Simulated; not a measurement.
## Finding the fault: liquid hydrogen fluoride at 293 K (112 atoms)

Program: an electronic-structure code. The cell: 56 F and 56 H.

input.yaml reads:

```yaml
crystal:
  lattice:
    - [12.25582, 0.0, 0.0]
    - [0.0, 12.25582, 0.0]
    - [0.0, 0.0, 12.25582]
  atoms:
    - { symbol: F, position: [0.3437, 0.42574, 0.29858] }
    - { symbol: H, position: [0.3709, 0.48259, 0.25067] }
    - { symbol: F, position: [0.15411, 0.68442, 0.19298] }
    - { symbol: H, position: [0.11148, 0.62196, 0.21447] }
    - { symbol: F, position: [0.7497, 0.74594, 0.55967] }
    - { symbol: H, position: [0.71007, 0.81694, 0.55949] }
    - { symbol: F, position: [0.64711, 0.50375, 0.95775] }
    - { symbol: H, position: [0.6686, 0.57868, 0.94424] }
    - { symbol: F, position: [0.97173, 0.81388, 0.08885] }
    - { symbol: H, position: [0.96172, 0.74331, 0.05217] }
    - { symbol: F, position: [0.98272, 0.49137, 0.58036] }
    - { symbol: H, position: [0.91728, 0.52213, 0.60921] }
    - { symbol: F, position: [0.09864, 0.70857, 0.44759] }
    - { symbol: H, position: [0.02827, 0.69003, 0.42228] }
    - { symbol: F, position: [0.24221, 0.26573, 0.32092] }
    - { symbol: H, position: [0.2933, 0.32794, 0.31024] }
    - { symbol: F, position: [0.5953, 0.08305, 0.62204] }
    - { symbol: H, position: [0.56917, 0.14917, 0.66216] }
    [... 88 atom lines left out ...]
    - { symbol: F, position: [0.83164, 0.59983, 0.63026] }
    - { symbol: H, position: [0.79683, 0.66606, 0.6003] }
    - { symbol: F, position: [0.37858, 0.58529, 0.19825] }
    - { symbol: H, position: [0.36859, 0.662, 0.21374] }
    - { symbol: F, position: [0.17267, 0.86606, 0.39063] }
    - { symbol: H, position: [0.15387, 0.79735, 0.4241] }
kpoints:
  mp_grid: { grid: [1, 1, 1] }
hamiltonian:
  xc: pbe
scf:
  occupations: { method: fermi_dirac, width: 0.05 }
  eigensolver: { kind: { support_functions: { accuracy: tight } } }
  max_iter: 50
output:
  forces: true
```

Started as:

```bash
> dft run input.yaml --threads 8 --pin off --max-ram 15872MiB --backend cpu --events-out ev --progress --plain --runs-dir out
```

Output:

```text
Error: YAML parse error: error: line 125 column 47: unknown variant `tight`, expected one of low, medium, high
   --> <input>:125:47
    |
123 | scf:
124 |   occupations: { method: fermi_dirac, width: 0.05 }
125 |   eigensolver: { kind: { support_functions: { accuracy: tight } } }
    |                                               ^ unknown variant `tight`, expected one of low, medium, high
126 |   max_iter: 50
127 | output:
    |
```

Elapsed: 0.02 s, on 8 threads of AMD EPYC 9R45, shared host; peak memory 0.03 GiB.

Q: Name the fault and the fix.

An unknown accuracy word: support_functions.accuracy = "tight".

The fix is to type low, medium or high.

The program refused it before any cycle.

[Logs are printed without paths, hosts, clocks, repeated set-up lines and the standing remarks that a program may print on its own settings, such as how far it seeks lower states.]

[Hosts, paths, dates, database ids (printed as entryN), source tags and the programs' standing remarks are cut or masked in the printed files.]
